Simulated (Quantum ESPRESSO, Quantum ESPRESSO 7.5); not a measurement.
# 1T-ZrSSe, 1 layer against a metal electrode: a series in the charge of the slab

What law, if any, do the results for 1T-ZrSSe, 1 layer against a metal electrode follow against the charge of the slab?

Main program and level: Quantum ESPRESSO 7.5; plane-wave DFT, PBE, GBRV ultrasoft pseudopotentials (geometry by pw.x at PBE-D3(BJ), GBRV ultrasoft).

## Step 1: The structure

The cell holds 3 atoms: 1 Se, 1 Zr and 1 S. Cell: a = 3.740 Å, b = 3.740 Å, c = 19.302 Å, α = 90.0°, β = 90.0°, γ = 120.0°. It derives from ZrSSe. Vacuum lies along c.

Set-up: The slab is relaxed neutral under PBE-D3(BJ), then held. ESM with bc3: vacuum below and a metal electrode about 6 Å above the top atoms. Fermi-Dirac smearing of 0.004 Ry and a dense mesh. Charges are set per cell from the starting area.

Members 2, 3, 4.5, 6, 7 and 8 took the same steps and show in the table alone.

This sheet is a model structure: its symmetry is held, and its stability is not tested here.

## Step 2: Relaxing cell and ions of the reference

What the set-up leaves free in this member is relaxed.

ref.relax.in

```
&control
  prefix = 'ref.relax'
  outdir = './out'
  pseudo_dir = './pseudo'
  nstep = 80
  forc_conv_thr = 0.0004
  calculation = 'vc-relax'
  etot_conv_thr = 1e-06
/
&system
  ibrav = 0
  nat = 3
  ntyp = 3
  ecutwfc = 50
  ecutrho = 250
  vdw_corr = 'grimme-d3'
  dftd3_version = 4
  occupations = 'smearing'
  smearing = 'fd'
  degauss = 0.004
/
&electrons
  conv_thr = 1e-09
  mixing_beta = 0.4
  electron_maxstep = 120
  mixing_mode = 'plain'
/
&ions
/
&cell
  cell_dofree = '2Dxy'
  press_conv_thr = 0.3
/
ATOMIC_SPECIES
  Se  78.9710  se_pbe_v1.uspp.F.UPF
  Zr  91.2240  zr_pbe_v1.uspp.F.UPF
  S   32.0600  s_pbe_v1.4.uspp.F.UPF
CELL_PARAMETERS angstrom
  3.74000000000000 0.00000000000000 0.00000000000000
  -1.87000000000000 3.23893501015380 0.00000000000000
  0.00000000000000 0.00000000000000 19.30225777998044
ATOMIC_POSITIONS crystal
  Se  0.666666666700 0.333333333300 0.414459287156
  Zr  0.000000000000 0.000000000000 0.506400900551
  S   0.333333333300 0.666666666700 0.585540712844
K_POINTS automatic
  12 12 1 0 0 0
```

The run is started by

```bash
> OMP_NUM_THREADS=1 mpirun -n 4 pw.x -nk 4 -in ref.relax.in > ref.relax.out
```

Log:

```text
Program PWSCF v.7.5 starts
[citation notice left out]

     Parallel version (MPI & OpenMP), running on       4 processor cores
     Number of MPI processes:                 4
     Threads/MPI process:                     1

     MPI processes distributed on     1 nodes
[...]
Current dimensions of program PWSCF are:
     Max number of different atomic species (ntypx) = 10
     Max number of k-points (npk) =  40000
     Max angular momentum in pseudopotentials (lmaxx) =  4
     Message from routine setup:
     using ibrav=0 with symmetry is DISCOURAGED, use correct ibrav instead

     K-points division:     npool     =       4
     Subspace diagonalization in iterative solution of the eigenvalue problem:
     a serial algorithm will be used

     G-vector sticks info
     --------------------
     sticks:   dense  smooth     PW     G-vecs:    dense   smooth      PW
     Sum         859     685    199               105333    75261   12023

     Using Slab Decomposition

     bravais-lattice index     =            0
     lattice parameter (alat)  =       7.0676  a.u.
     unit-cell volume          =    1577.8966 (a.u.)^3
     number of atoms/cell      =            3
     number of atomic types    =            3
     number of electrons       =        24.00
     number of Kohn-Sham states=           16
     kinetic-energy cutoff     =      50.0000  Ry
     charge density cutoff     =     250.0000  Ry
     scf convergence threshold =      1.0E-09
     mixing beta               =       0.4000
     number of iterations used =            8  plain     mixing
     energy convergence thresh.=      1.0E-06
     force convergence thresh. =      4.0E-04
     press convergence thresh. =      3.0E-01
     Exchange-correlation=  SLA  PW   PBX  PBC
                           (   1   4   3   4   0   0   0)
     nstep                     =           80

     celldm(1)=   7.067576  celldm(2)=   0.000000  celldm(3)=   0.000000
     celldm(4)=   0.000000  celldm(5)=   0.000000  celldm(6)=   0.000000

     crystal axes: (cart. coord. in units of alat)
               a(1) = (   1.000000   0.000000   0.000000 )
               a(2) = (  -0.500000   0.866025   0.000000 )
               a(3) = (   0.000000   0.000000   5.161031 )

     reciprocal axes: (cart. coord. in units 2 pi/alat)
               b(1) = (  1.000000  0.577350 -0.000000 )
               b(2) = (  0.000000  1.154701  0.000000 )
               b(3) = (  0.000000 -0.000000  0.193760 )

     PseudoPot. # 1 for Se read from file:
     ./pseudo/se_pbe_v1.uspp.F.UPF
     Pseudo is Ultrasoft + core correction, Zval =  6.0
     Generated by new atomic code, or converted to UPF format
     Using radial grid of  877 points,  6 beta functions with:
                l(1) =   0
                l(2) =   0
                l(3) =   1
                l(4) =   1
                l(5) =   2
                l(6) =   2
     Q(r) pseudized with  8 coefficients,  rinner =    1.300   1.300   1.300
                                                       1.300   1.300

     PseudoPot. # 2 for Zr read from file:
     ./pseudo/zr_pbe_v1.uspp.F.UPF
     Pseudo is Ultrasoft + core correction, Zval = 12.0
     Generated by new atomic code, or converted to UPF format
     Using radial grid of  887 points,  6 beta functions with:
                l(1) =   0
                l(2) =   0
                l(3) =   1
                l(4) =   1
                l(5) =   2
                l(6) =   2
     Q(r) pseudized with  6 coefficients,  rinner =    1.200   1.200   1.200
                                                       1.200   1.200

     PseudoPot. # 3 for S  read from file:
     ./pseudo/s_pbe_v1.4.uspp.F.UPF
     Pseudo is Ultrasoft + core correction, Zval =  6.0
     Generated by new atomic code, or converted to UPF format
     Using radial grid of  907 points,  6 beta functions with:
                l(1) =   0
                l(2) =   0
                l(3) =   1
                l(4) =   1
                l(5) =   2
                l(6) =   2
     Q(r) pseudized with  8 coefficients,  rinner =    1.300   1.300   1.300
                                                       1.300   1.300

     atomic species   valence    mass     pseudopotential
     Se                6.00    78.97100     Se( 1.00)
     Zr               12.00    91.22400     Zr( 1.00)
     S                 6.00    32.06000     S ( 1.00)

      6 Sym. Ops. (no inversion) found

   Cartesian axes

     site n.     atom                  positions (alat units)
         1        Se     tau(   1) = (   0.5000000   0.2886751   2.1390374  )
         2        Zr     tau(   2) = (   0.0000000   0.0000000   2.6135510  )
         3        S      tau(   3) = (  -0.0000000   0.5773503   3.0219941  )

     --------------------------------------------
     DFT-D3 Dispersion Correction (3-body terms):
     --------------------------------------------
       Reference C6 values for interpolation:

         atom   Coordination number   C6
         S          0.000           268.01
         S          0.995           261.99
         S          1.990           251.62
         Se         0.000           427.35
         Se         0.990           427.57
         Se         1.981           421.05
         Zr         0.000          3645.44
         Zr         1.935          1137.36
         Zr         3.911           917.38

       Values used:

         atom   Coordination number  R0_AB[au]  C6      C8
         Se         3.114            3.332    421.05  29958.36
         Zr         8.626            3.836    917.38 152111.45
         S          3.048            3.128    251.62  12327.26

         Molecular C6 ( Ry / a.u.^6 ) =      4429.38

     number of k points=    19  Fermi-Dirac smearing, width (Ry)=  0.0040
                       cart. coord. in units 2pi/alat
        k(    1) = (   0.0000000   0.0000000   0.0000000), wk =   0.0138889
        k(    2) = (   0.0000000   0.0962250   0.0000000), wk =   0.0833333
        k(    3) = (   0.0000000   0.1924501   0.0000000), wk =   0.0833333
        k(    4) = (   0.0000000   0.2886751   0.0000000), wk =   0.0833333
        k(    5) = (   0.0000000   0.3849002   0.0000000), wk =   0.0833333
        k(    6) = (   0.0000000   0.4811252   0.0000000), wk =   0.0833333
        k(    7) = (   0.0000000  -0.5773503   0.0000000), wk =   0.0416667
        k(    8) = (   0.0833333   0.1443376   0.0000000), wk =   0.0833333
        k(    9) = (   0.0833333   0.2405626   0.0000000), wk =   0.1666667
        k(   10) = (   0.0833333   0.3367877   0.0000000), wk =   0.1666667
[...]
Total force =     0.060304     Total SCF correction =     0.000016

     Computing stress (Cartesian axis) and pressure

     negative rho (up, down):  6.281E-02 0.000E+00
          total   stress  (Ry/bohr**3)                   (kbar)     P=      -18.16
  -0.00010167   0.00000000   0.00000000          -14.96        0.00        0.00
   0.00000000  -0.00010167   0.00000000            0.00      -14.96        0.00
   0.00000000  -0.00000000  -0.00016710            0.00       -0.00      -24.58

     Energy error            =      6.4E-03 Ry
     Gradient error          =      4.3E-02 Ry/Bohr
     Cell gradient error     =      1.5E+01 kbar

     number of scf cycles    =   2
     number of bfgs steps    =   1

     enthalpy           old  =    -167.2161856928 Ry
     enthalpy           new  =    -167.2226153110 Ry

     CASE: enthalpy          _new < enthalpy          _old

     new trust radius        =       0.0599820364 bohr
     new conv_thr            =       0.0000000010 Ry

     new unit-cell volume =   1556.52650 a.u.^3 (   230.65343 Ang^3 )
     density =      1.45609 g/cm^3

CELL_PARAMETERS (angstrom)
   3.714587456   0.000000000   0.000000000
  -1.857293728   3.216927102   0.000000000
   0.000000000   0.000000000  19.302257780

ATOMIC_POSITIONS (crystal)
Se               0.6666666667        0.3333333333        0.4175742276
Zr               0.0000000000        0.0000000000        0.5064253181
S                0.3333333333        0.6666666667        0.5824013549

[...]
NEW-OLD atomic charge density approx. for the potential
     New effective cutoffs (rho, wfc):  253.30   50.68

     negative rho (up, down):  6.283E-02 0.000E+00

     total cpu time spent up to now is       43.3 secs

     per-process dynamical memory:    99.3 Mb

     Self-consistent Calculation

     iteration #  1     ecut=    50.00 Ry     beta= 0.40
     Davidson diagonalization with overlap
     ethr =  1.00E-06,  avg # of iterations =  7.5

     negative rho (up, down):  6.279E-02 0.000E+00

     total cpu time spent up to now is       45.7 secs

     total energy              =    -167.22740211 Ry
     estimated scf accuracy    <       0.00117899 Ry

[...]
iteration #  9     ecut=    50.00 Ry     beta= 0.40
[...]
negative rho (up, down):  6.285E-02 0.000E+00

[...]
End of self-consistent calculation

[...]
the Fermi energy is    -1.4134 ev

!    total energy              =    -167.22786927 Ry
     estimated scf accuracy    <          6.4E-11 Ry
     smearing contrib. (-TS)   =      -0.00003035 Ry
     internal energy E=F+TS    =    -167.22783893 Ry

     The total energy is F=E-TS. E is the sum of the following terms:
     one-electron contribution =    -644.55287510 Ry
     hartree contribution      =     322.61150819 Ry
     xc contribution           =     -55.85951464 Ry
     ewald contribution        =     210.62862478 Ry
     DFT-D3 Dispersion         =      -0.05558216 Ry

     convergence has been achieved in   9 iterations

     negative rho (up, down):  6.285E-02 0.000E+00

     Forces acting on atoms (cartesian axes, Ry/au):

     atom    1 type  1   force =     0.00000000   -0.00000000    0.02916642
     atom    2 type  2   force =    -0.00000000    0.00000000   -0.00022900
     atom    3 type  3   force =     0.00000000   -0.00000000   -0.02893742

     Total force =     0.041087     Total SCF correction =     0.000013

     Computing stress (Cartesian axis) and pressure

     negative rho (up, down):  6.285E-02 0.000E+00
          total   stress  (Ry/bohr**3)                   (kbar)     P=      -12.15
  -0.00006757  -0.00000000  -0.00000000           -9.94       -0.00       -0.00
   0.00000000  -0.00006757   0.00000000            0.00       -9.94        0.00
   0.00000000   0.00000000  -0.00011254            0.00        0.00      -16.55

     Energy error            =      5.3E-03 Ry
     Gradient error          =      2.9E-02 Ry/Bohr
     Cell gradient error     =      9.9E+00 kbar

     number of scf cycles    =   3
     number of bfgs steps    =   2

     enthalpy           old  =    -167.2226153110 Ry
     enthalpy           new  =    -167.2278692750 Ry

     CASE: enthalpy          _new < enthalpy          _old

     new trust radius        =       0.0899730546 bohr
     new conv_thr            =       0.0000000007 Ry

     new unit-cell volume =   1540.18825 a.u.^3 (   228.23235 Ang^3 )
     density =      1.47154 g/cm^3

CELL_PARAMETERS (angstrom)
   3.695040743   0.000000000   0.000000000
  -1.847520372   3.199999152   0.000000000
   0.000000000   0.000000000  19.302257780

ATOMIC_POSITIONS (crystal)
Se               0.6666666667        0.3333333333        0.4200408660
Zr               0.0000000000        0.0000000000        0.5064132073
S                0.3333333333        0.6666666667        0.5799468272

[...]
NEW-OLD atomic charge density approx. for the potential
     New effective cutoffs (rho, wfc):  255.98   51.22

     negative rho (up, down):  6.282E-02 0.000E+00

     total cpu time spent up to now is       60.6 secs

     per-process dynamical memory:    99.3 Mb

[...]
!    total energy              =    -167.23177909 Ry
[...]
Total force =     0.009883     Total SCF correction =     0.000078
[...]
number of bfgs steps    =   3
[...]
new trust radius        =       0.0265962705 bohr
[...]
!    total energy              =    -167.23197332 Ry
[...]
Total force =     0.000325     Total SCF correction =     0.000026
[...]
number of bfgs steps    =   4
[...]
new trust radius        =       0.0019669922 bohr
[...]
!    total energy              =    -167.23197877 Ry
[...]
Total force =     0.000783     Total SCF correction =     0.000004
[...]
number of bfgs steps    =   5
[...]
new trust radius        =       0.0021636914 bohr
[...]
!    total energy              =    -167.23198461 Ry
[...]
Total force =     0.000961     Total SCF correction =     0.000003
[...]
number of bfgs steps    =   6
[...]
new trust radius        =       0.0032455371 bohr
[...]
!    total energy              =    -167.23199282 Ry
[...]
Total force =     0.001014     Total SCF correction =     0.000008
[...]
number of bfgs steps    =   7
[...]
new trust radius        =       0.0048683056 bohr
[...]
!    total energy              =    -167.23200294 Ry
[...]
Total force =     0.000898     Total SCF correction =     0.000008
[...]
number of bfgs steps    =   8
[...]
new trust radius        =       0.0073024584 bohr
[...]
!    total energy              =    -167.23201218 Ry
[...]
Total force =     0.000502     Total SCF correction =     0.000012
[...]
number of bfgs steps    =   9
[...]
new trust radius        =       0.0033546975 bohr
[...]
!    total energy              =    -167.23201345 Ry
[...]
Total force =     0.000157     Total SCF correction =     0.000005
[...]
number of bfgs steps    =  10
[...]
new trust radius        =       0.0003040759 bohr
[...]
Self-consistent Calculation

     iteration #  1     ecut=    50.00 Ry     beta= 0.40
[...]
Diagonalizing with lowered threshold

[...]
[key lines of the parts left out:]
the Fermi energy is    -1.3507 ev
convergence has been achieved in   8 iterations
```

It took 3.9 min on 4 MPI ranks of Intel Xeon Platinum 8375C at 2.90GHz (Ice Lake), shared host; peak memory 0.86 GiB.

The steps of the relaxation:

| step | energy less that of the first step (eV) | largest force (eV/Å) | volume (Å³) |
| --- | --- | --- | --- |
| 1 | 0.0000 | 1.4020 | 233.82 |
| 2 | -0.0875 | 1.0977 | 232.31 |
| 3 | -0.1590 | 0.7499 | 230.65 |
| 4 | -0.2122 | 0.1816 | 228.23 |
| 5 | -0.2148 | 0.0060 | 227.62 |
| 6 | -0.2149 | 0.0144 | 227.74 |
| 7 | -0.2150 | 0.0178 | 227.86 |
| 8 | -0.2151 | 0.0190 | 228.05 |
| 9 | -0.2152 | 0.0170 | 228.33 |
| 10 | -0.2153 | 0.0098 | 228.76 |
| 11 | -0.2153 | 0.0032 | 228.95 |
| 12 | -0.2153 | 0.0014 | 228.95 |
| 13 | -0.2153 | 0.0014 | 228.95 |

| cell as run | before | after | change |
| --- | --- | --- | --- |
| a (Å) | 3.740 | 3.701 | -1.0 % |
| b (Å) | 3.740 | 3.701 | -1.0 % |

The atoms that moved most (Å, along periodic axes as changes of fractional coordinates times the final cell, across vacuum about the mean position):

| atom | dx | dy | dz | length |
| --- | --- | --- | --- | --- |
| S3 | 0.000 | 0.000 | -0.127 | 0.127 |
| Se1 | 0.000 | 0.000 | 0.127 | 0.127 |

The relaxed structure:

```
Se Zr S
1.0
     3.70086    0.00000    0.00000
    -1.85043    3.20504    0.00000
     0.00000    0.00000   19.30226
Se Zr S
1 1 1
Direct
  0.66667 0.33333 0.42104
  0.00000 0.00000 0.50642
  0.33333 0.66667 0.57894
```

 The last row is no step: it is a fresh SCF in the final cell with a new plane-wave basis, +0 meV from the row before.

Read from the output:

```
free energy             : -2275.3074 eV
energy at zero smearing : -2275.3074 eV
Fermi energy            : -1.351 eV
```

(Part 1 of 3 ends here.)

[Logs are printed without paths, hosts, clocks, repeated set-up lines and the standing remarks that a program may print on its own settings, such as how far it seeks lower states.]

[Hosts, paths, dates, database ids (printed as entryN), source tags and the programs' standing remarks are cut or masked in the printed files.]

[Maps of the electrostatic potential energy from the unnamed code leave out the sawtooth potential of an applied field or a dipole correction, so their vacuum need not be flat; planar profiles and work functions include it.]
